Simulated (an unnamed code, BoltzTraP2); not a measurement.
# Strain and the band edges of CsRbCl2 (invented, alpha-NaFeO2 type)

Wanted: volume and shear deformation potentials of CsRbCl2 (invented, alpha-NaFeO2 type), with elastic constants from the same runs. The cell was relaxed beforehand at this level; its volume lies 3.5 % over that of the starting entry.

Calculated with the unnamed code; DFT PBE, scalar-relativistic, plane waves, PAW.

## 1. Set-up

Symmetry: R-3m, No. 166, trigonal system. The conventional cell has a = 4.864 Å, b = 4.864 Å, c = 23.881 Å, α = 90.00°, β = 90.00°, γ = 120.00°. Nearest to Rb lie 6 Cl at 3.38 Å. Nearest to Cs lie 6 Cl at 3.51 Å. Nearest to Cl lie 3 Rb at 3.38 Å and 3 Cs at 3.51 Å. Farther neighbours and most contacts between anions are not listed.

Structure file:

```cif
data_structure
_symmetry_space_group_name_H-M 'P 1'
_symmetry_Int_Tables_number 1
_cell_length_a 8.4411
_cell_length_b 8.4411
_cell_length_c 8.4411
_cell_angle_alpha 33.491
_cell_angle_beta 33.491
_cell_angle_gamma 33.491
_cell_volume 163.11
loop_
_atom_site_label
_atom_site_type_symbol
_atom_site_fract_x
_atom_site_fract_y
_atom_site_fract_z
_atom_site_occupancy
Rb1 Rb 0.00000 0.00000 0.00000 1
Cs2 Cs 0.50000 0.50000 0.50000 1
Cl3 Cl 0.25470 0.25470 0.25470 1
Cl4 Cl 0.74530 0.74530 0.74530 1
```

## 2. Tighter thresholds

The runs that follow take small differences, which need a base closer to rest than an ordinary relaxation gives.

File input.yaml:

```yaml
crystal:
  lattice:
    - [2.4320809451, 1.4041624196, 7.9602128927]
    - [-2.4320809451, 1.4041624196, 7.9602128927]
    - [0.0, -2.8083253454, 7.9602128035]
  atoms:
    - { symbol: Rb, position: [1.0, 0.0, 0.0] }
    - { symbol: Cs, position: [0.5, 0.5, 0.5] }
    - { symbol: Cl, position: [0.2547029954, 0.2547029954, 0.2547029954] }
    - { symbol: Cl, position: [0.7452970046, 0.7452970046, 0.7452970046] }
kpoints:
  mp_grid: { grid: [6, 6, 6] }
hamiltonian:
  xc: pbe
scf:
  occupations: { method: fixed }
output:
  forces: true
  stress: true
  eigenvalues: true
relax:
  adjacent_minimum: "off"
  f_tol: 0.001
  max_steps: 60
  cell: { stress_tol: 0.01 }
```

Command:

```bash
dft run input.yaml --threads 2 --pin off --max-ram 5120MiB --backend cpu --events-out ev --progress --plain --runs-dir out
```

Numbers of over 12 decimals in the logs are rounded to 6 here.

What it wrote:

```text
[...]
cell:  # Å, volume = 163.3773 Å³
    - [2.432627, 1.404478, 7.969846]
    - [-2.432627, 1.404478, 7.969846]
    - [0, -2.808956, 7.969846]
  atoms:
    - { symbol: Rb, position: [1.0, 5.551115123125783e-17, 0.0] }
    - { symbol: Cs, position: [0.5, 0.5, 0.500000] }
    - { symbol: Cl, position: [0.254609, 0.254609, 0.254609] }
    - { symbol: Cl, position: [0.745391, 0.745391, 0.745391] }
[key lines of the parts left out:]
SCF converged after 6 iterations
Free energy (F): -11104.979520 eV
Fermi energy:    0.841316 eV
P = ⅓ Tr σ = -0.0006 GPa (-0.006 kbar)
```

The job ended after 18 s (2 threads of Intel Xeon Platinum 8488C (Sapphire Rapids), shared host; peak memory 0.55 GiB; 34 s of CPU time).

The steps of the relaxation:

| step | energy less that of the first step (eV) | largest force component (eV/Å) | pressure (GPa) | volume (Å³) |
| --- | --- | --- | --- | --- |
| 1 | 0.0000 | 0.0043 | 0.02 | 163.11 |
| 2 | 0.0000 | 0.0013 | 0.01 | 163.22 |
| 3 | 0.0000 | 0.0005 | 0.00 | 163.36 |
| 4 | 0.0000 | 0.0001 | 0.00 | 163.38 |
| 5* | 0.0000 | 0.0001 | 0.00 | 163.38 |

Relaxation steps marked * repeat the geometry before them on a plane-wave basis chosen anew for their cell, so energy and pressure can jump there.

Forces are held to the 12 operations that the run works with; a distortion that breaks them can't arise in this run.

| conventional cell, symmetrised | before | after | change |
| --- | --- | --- | --- |
| a (Å) | 4.864 | 4.865 | +0.0 % |
| b (Å) | 4.864 | 4.865 | +0.0 % |
| c (Å) | 23.881 | 23.910 | +0.1 % |
| volume (Å³/atom) | 40.78 | 40.84 | +0.2 % |

Final coordinates:

```cif
data_structure
_symmetry_space_group_name_H-M 'P 1'
_symmetry_Int_Tables_number 1
_cell_length_a 8.4504
_cell_length_b 8.4504
_cell_length_c 8.4504
_cell_angle_alpha 33.461
_cell_angle_beta 33.461
_cell_angle_gamma 33.461
_cell_volume 163.38
loop_
_atom_site_label
_atom_site_type_symbol
_atom_site_fract_x
_atom_site_fract_y
_atom_site_fract_z
_atom_site_occupancy
Rb1 Rb 0.00000 0.00000 0.00000 1
Cs2 Cs 0.50000 0.50000 0.50000 1
Cl3 Cl 0.25461 0.25461 0.25461 1
Cl4 Cl 0.74539 0.74539 0.74539 1
```

This step gave:

| Property | Result |
| --- | --- |
| free energy | -11104.9795 eV |
| pressure | -6.37e-4 GPa |
| energy per atom | -2776.2449 eV |
| volume per atom | 40.84 Å³ |
| VBM k | 0, 0, 0 |
| CBM k | 0, 0, 0 |
| gap on the ground-state mesh | 4.823 eV |
| direct gap on the ground-state mesh | 4.823 eV |

## 3. Effective masses

The curvature is taken from levels at small steps around each extremum, in 13 directions and at two step lengths.

File input.yaml:

```yaml
crystal:
  lattice:
    - [2.4326272496, 1.4044778286, 7.9698457672]
    - [-2.4326272496, 1.4044778286, 7.9698457672]
    - [0.0, -2.8089561637, 7.9698456779]
  atoms:
    - { symbol: Rb, position: [1.0, 0.0, 0.0] }
    - { symbol: Cs, position: [0.5, 0.5, 0.5] }
    - { symbol: Cl, position: [0.254609234, 0.254609234, 0.254609234] }
    - { symbol: Cl, position: [0.745390766, 0.745390766, 0.745390766] }
kpoints:
  mp_grid: { grid: [6, 6, 6] }
hamiltonian:
  xc: pbe
scf:
  occupations: { method: gaussian, width: 0.01 }
  n_extra_bands: 10
output:
  eigenvalues: true
  eigenstates:
    kpoints:
      - [0.0, 0.0, 0.0]
      - [0.003097317, -0.003097317, 0.0]
      - [0.001788237, 0.001788237, -0.003576474]
      - [0.010147523, 0.010147523, 0.010147523]
      - [0.003454608, -0.00092566, -0.002528949]
      - [0.00092566, -0.003454608, 0.002528949]
      - [0.009365516, 0.004985248, 0.007175382]
      - [-0.004985248, -0.009365516, -0.007175382]
      [... 204 more points cut here ...]
checkpoint:
  read: start.run
  write: ck
  compress: false
  write_wavefunctions: false
  write_every: 100000
```

What it wrote:

```text
Warning: checkpoint.read: basis.xc_grid differs: saved 2, current 1 (points along each axis for each point of the dense box; where the key is left out runs that use forces, runs that use the stress, dielectric runs by a finite field, finite-displacement phonons, runs of phonons.displacement_patterns under a GGA or a meta-GGA, phonons by method: dfpt, dielectric runs by the response, runs on support functions, runs on [...]
[...]
--- Band table (eV; the first three rows and the last of 32) ---
  k-point 0: bands = [... 12 lower, 0.5282, 0.8290, 0.8290, 0.8413, 5.6645, 7.6683, 8.1891, 8.1891, ... 6 higher]
  k-point 1: bands = [... 12 lower, 0.5990, 0.6131, 0.7923, 0.7971, 6.1682, 7.6598, 7.9987, 8.4196, ... 6 higher]
  k-point 2: bands = [... 12 lower, 0.5875, 0.6658, 0.7334, 0.7349, 7.1838, 7.2728, 8.0889, 8.5546, ... 6 higher]
  k-point 31: bands = [... 12 lower, 0.6699, 0.6699, 0.6772, 0.6772, 6.7437, 6.8857, 7.6510, 8.5354, ... 6 higher]
[key lines of the parts left out:]
SCF converged after 2 iterations
Free energy (F): -11104.979550 eV
Fermi energy:    3.252899 eV
```

It took 17 s on 2 threads; peak memory 0.75 GiB.

Numbers from this step:

* gap: 4.823 eV
* least direct gap at the extrema: 4.823 eV

Principal masses from central differences at 0.008 and 0.03 1/Å; none where several bands meet, where no mass tensor could be fitted or where the gap at the point is too small for a parabola; further search points (duplicates, points on the flank of a listed extremum, points without a mass tensor) are left out; none for the valence maximum, since another band lies close below it and the curvature changes within a few kT or between the two step lengths. Band extrema:

| band | point | k1 | k2 | k3 | valleys in the zone | degeneracy | E - E_VBM (eV) | direct gap there (eV) | m1 (m_e) | m2 (m_e) | m3 (m_e) | DOS mass of one valley (m_e) | conductivity mass (m_e) | non-parabolicity (1/eV) |
| --- | --- | --- | --- | --- | --- | --- | --- | --- | --- | --- | --- | --- | --- | --- |
| conduction | Γ | 0 | 0 | 0 | 1 | 1 | 4.823 | 4.823 | 0.426 | 0.427 | 0.432 | 0.428 | 0.428 | - |
| conduction | F | 0 | -0.5 | -0.5 | 3 | 1 | 5.755 | 5.801 | 0.519 | 0.6 | 1.31 | 0.742 | 0.689 | - |
| valence | Γ | 0 | 0 | 0 | 1 | 1 | 0 | 4.823 | - | - | - | - | - | - |

The refined gap is 4.823 eV, within a few meV of the value on the ground-state mesh. Spin–orbit coupling is left out, and with these heavy atoms it can move the edges and change the masses.

## 4. Strained cell: uniform, +0.5 %

Uniform scaling of the cell gives the volume potentials and the stiffness against it.

The cell differs from the one that the last finished run ended in (a 8.450 → 8.493 Å, b 8.450 → 8.493 Å, c 8.450 → 8.493 Å).

File input.yaml:

```yaml
crystal:
  lattice:
    - [2.4447903859, 1.4115002177, 8.009694996]
    - [-2.4447903859, 1.4115002177, 8.009694996]
    - [0.0, -2.8230009445, 8.0096949063]
  atoms:
    - { symbol: Rb, position: [1.0, 0.0, 0.0] }
    - { symbol: Cs, position: [0.5, 0.5, 0.5] }
    - { symbol: Cl, position: [0.254609234, 0.254609234, 0.254609234] }
    - { symbol: Cl, position: [0.745390766, 0.745390766, 0.745390766] }
kpoints:
  mp_grid: { grid: [6, 6, 6] }
hamiltonian:
  xc: pbe
scf:
  occupations: { method: gaussian, width: 0.01 }
  n_extra_bands: 7
output:
  forces: true
  stress: true
  eigenvalues: true
  eigenstates: { kpoints: [[0.0, 0.0, 0.0], [0.0, 0.0, 0.0]] }
  write_potential: true
  volumetric_format: npy
relax:
  adjacent_minimum: "off"
  f_tol: 0.002
  max_steps: 30
```

What it wrote:

```text
[...]
--- Relaxed structure (2 steps of the walk, 2 accepted, 0 SCFs on fresh bases) ---
  F+E_penalty+E_count = -11104.97803782 eV   max|allowed force component| = 1.413e-3 eV/Å
  atoms:
    - { symbol: Rb, position: [1.0, 0.0, 0.0] }
    - { symbol: Cs, position: [0.5, 0.5, 0.5] }
    - { symbol: Cl, position: [0.254550, 0.254550, 0.254550] }
    - { symbol: Cl, position: [0.745450, 0.745450, 0.745450] }
[key lines of the parts left out:]
SCF converged after 4 iterations
Free energy (F): -11104.978038 eV
Fermi energy:    3.138376 eV
P = ⅓ Tr σ = -0.1895 GPa (-1.895 kbar)
```

It took 7.6 s on 2 threads; peak memory 0.54 GiB; 14 s of CPU time.

No atom moved by 0.005 Å in the relaxation.

From the run's Fermi level; bands 1 to 16 are filled. Levels at the listed points:

| k1 | k2 | k3 | band 14 (eV) | band 15 (eV) | band 16 (eV) | band 17 (eV) | band 18 (eV) | band 19 (eV) |
| --- | --- | --- | --- | --- | --- | --- | --- | --- |
| 0 | 0 | 0 | -2.401 | -2.401 | -2.389 | 2.389 | 4.411 | 4.943 |
| 0 | 0 | 0 | -2.401 | -2.401 | -2.389 | 2.389 | 4.411 | 4.943 |

The pressure is -0.19 GPa.

## 5. Strained cell: uniform, -0.5 %

The opposite sign, so that central differences cancel the even orders.

The cell differs from the one that the last finished run ended in (a 8.493 → 8.408 Å, b 8.493 → 8.408 Å, c 8.493 → 8.408 Å).

Changes to input.yaml since step 4:

```diff
@@ -2,5 +2,5 @@
   lattice:
-    - [2.4447903859, 1.4115002177, 8.009694996]
-    - [-2.4447903859, 1.4115002177, 8.009694996]
-    - [0.0, -2.8230009445, 8.0096949063]
+    - [2.4204641134, 1.3974554394, 7.9299965383]
+    - [-2.4204641134, 1.3974554394, 7.9299965383]
+    - [0.0, -2.7949113828, 7.9299964495]
   atoms:
```

What it wrote:

```text
[...]
Crystal: 4 atoms, lattice volume = 160.939 Å³
Basis set: ecut = 420 eV, 3117 PW (Γ), FFT grids on a1−a2, a2, −a2+a3, exchange–correlation on 72×120×72 points (8 copies of the dense FFT grid, shifted against one another)
Bands: 23, of which v1, the nominal top of the filled ones, is band 16 counted from 1 (15 counted from 0)
Symmetry: 12 space group operations
[...]
--- Relaxed structure (2 steps of the walk, 2 accepted, 0 SCFs on fresh bases) ---
  F+E_penalty+E_count = -11104.97799893 eV   max|allowed force component| = 1.298e-3 eV/Å
  atoms:
    - { symbol: Rb, position: [1.0, -1.1102230246251565e-16, -5.551115123125783e-17] }
    - { symbol: Cs, position: [0.5, 0.5, 0.5] }
    - { symbol: Cl, position: [0.254676, 0.254676, 0.254676] }
    - { symbol: Cl, position: [0.745324, 0.745324, 0.745324] }
[key lines of the parts left out:]
SCF converged after 4 iterations
Free energy (F): -11104.977999 eV
Fermi energy:    3.370344 eV
P = ⅓ Tr σ = 0.2039 GPa (2.039 kbar)
```

It took 7.2 s on 2 threads; peak memory 0.54 GiB.

No atom moved by 0.005 Å in the relaxation.

From the run's Fermi level; bands 1 to 16 are filled. Levels at the listed points:

| k1 | k2 | k3 | band 14 (eV) | band 15 (eV) | band 16 (eV) | band 17 (eV) | band 18 (eV) | band 19 (eV) |
| --- | --- | --- | --- | --- | --- | --- | --- | --- |
| 0 | 0 | 0 | -2.447 | -2.447 | -2.434 | 2.434 | 4.418 | 4.928 |
| 0 | 0 | 0 | -2.447 | -2.447 | -2.434 | 2.434 | 4.418 | 4.928 |

The pressure is 0.20 GPa.

## 6. Strained cell: along x, +0.5 %

A stretch along x gives the potentials and stresses for that axis.

The cell differs from the one that the last finished run ended in (a 8.408 → 8.454 Å, b 8.408 → 8.454 Å, c 8.408 → 8.450 Å).

Changes to input.yaml since step 5:

```diff
@@ -2,5 +2,5 @@
   lattice:
-    - [2.4204641134, 1.3974554394, 7.9299965383]
-    - [-2.4204641134, 1.3974554394, 7.9299965383]
-    - [0.0, -2.7949113828, 7.9299964495]
+    - [2.4447903859, 1.4044778286, 7.9698457672]
+    - [-2.4447903859, 1.4044778286, 7.9698457672]
+    - [0.0, -2.8089561637, 7.9698456779]
   atoms:
```

What it wrote:

```text
[...]
Crystal: 4 atoms, lattice volume = 164.194 Å³
Basis set: ecut = 420 eV, 3247 PW (Γ), FFT grids on a1−a2, a2, −a2+a3, exchange–correlation on 72×120×72 points (8 copies of the dense FFT grid, shifted against one another)
Bands: 23, of which v1, the nominal top of the filled ones, is band 16 counted from 1 (15 counted from 0)
Symmetry: 4 space group operations
[...]
--- Relaxed structure (1 steps of the walk, 1 accepted, 0 SCFs on fresh bases) ---
  F+E_penalty+E_count = -11104.97924126 eV   max|allowed force component| = 1.033e-3 eV/Å
  atoms:
    - { symbol: Rb, position: [1.0, 5.551115123125783e-17, -5.551115123125783e-17] }
    - { symbol: Cs, position: [0.500000, 0.500000, 0.500000] }
    - { symbol: Cl, position: [0.254609234, 0.254609234, 0.254609234] }
    - { symbol: Cl, position: [0.745390766, 0.745390766, 0.745391] }
[key lines of the parts left out:]
SCF converged after 6 iterations
Free energy (F): -11104.979241 eV
Fermi energy:    3.215293 eV
P = ⅓ Tr σ = -0.0650 GPa (-0.650 kbar)
```

The job ended after 9.9 s (2 threads; peak memory 0.62 GiB).

Hardly anything moved in the relaxation; the energy changed by under 0.2 meV an atom.

From the run's Fermi level; bands 1 to 16 are filled. Levels at the listed points:

| k1 | k2 | k3 | band 14 (eV) | band 15 (eV) | band 16 (eV) | band 17 (eV) | band 18 (eV) | band 19 (eV) |
| --- | --- | --- | --- | --- | --- | --- | --- | --- |
| 0 | 0 | 0 | -2.42 | -2.415 | -2.403 | 2.403 | 4.421 | 4.916 |
| 0 | 0 | 0 | -2.42 | -2.415 | -2.403 | 2.403 | 4.421 | 4.916 |

## 7. Strained cell: along x, -0.5 %

The same strain reversed: the difference of the two runs gives the linear term.

The cell differs from the one that the last finished run ended in (γ 33.6 → 33.3°; other edges change by under 0.2 %).

Changes to input.yaml since step 6:

```diff
@@ -2,4 +2,4 @@
   lattice:
-    - [2.4447903859, 1.4044778286, 7.9698457672]
-    - [-2.4447903859, 1.4044778286, 7.9698457672]
+    - [2.4204641134, 1.4044778286, 7.9698457672]
+    - [-2.4204641134, 1.4044778286, 7.9698457672]
     - [0.0, -2.8089561637, 7.9698456779]
```

What it wrote:

```text
[...]
Crystal: 4 atoms, lattice volume = 162.560 Å³
Basis set: ecut = 420 eV, 3191 PW (Γ), FFT grids on a1−a2, a2, −a2+a3, exchange–correlation on 72×120×72 points (8 copies of the dense FFT grid, shifted against one another)
Bands: 23, of which v1, the nominal top of the filled ones, is band 16 counted from 1 (15 counted from 0)
Symmetry: 4 space group operations
[...]
--- Relaxed structure (1 steps of the walk, 1 accepted, 0 SCFs on fresh bases) ---
  F+E_penalty+E_count = -11104.97925014 eV   max|allowed force component| = 1.251e-3 eV/Å
  atoms:
    - { symbol: Rb, position: [1.0, 5.551115123125783e-17, -5.551115123125783e-17] }
    - { symbol: Cs, position: [0.500000, 0.500000, 0.500000] }
    - { symbol: Cl, position: [0.254609234, 0.254609234, 0.254609234] }
    - { symbol: Cl, position: [0.745390766, 0.745390766, 0.745391] }
[key lines of the parts left out:]
SCF converged after 6 iterations
Free energy (F): -11104.979250 eV
Fermi energy:    3.290973 eV
P = ⅓ Tr σ = 0.0659 GPa (0.659 kbar)
```

Elapsed: 8.3 s, on 2 threads; peak memory 0.62 GiB.

No atom moved by 0.005 Å in the relaxation.

From the run's Fermi level; bands 1 to 16 are filled. Levels at the listed points:

| k1 | k2 | k3 | band 14 (eV) | band 15 (eV) | band 16 (eV) | band 17 (eV) | band 18 (eV) | band 19 (eV) |
| --- | --- | --- | --- | --- | --- | --- | --- | --- |
| 0 | 0 | 0 | -2.433 | -2.428 | -2.42 | 2.42 | 4.41 | 4.921 |
| 0 | 0 | 0 | -2.433 | -2.428 | -2.42 | 2.42 | 4.41 | 4.921 |

(Continued in part 2 of 2.)

[Launcher and loader lines and one remark on files are left out of these logs.]

[Logs are printed without paths, hosts, clocks, repeated set-up lines and the standing remarks that a program may print on its own settings, such as how far it seeks lower states.]

[Hosts, paths, dates, database ids (printed as entryN), source tags and the programs' standing remarks are cut or masked in the printed files.]
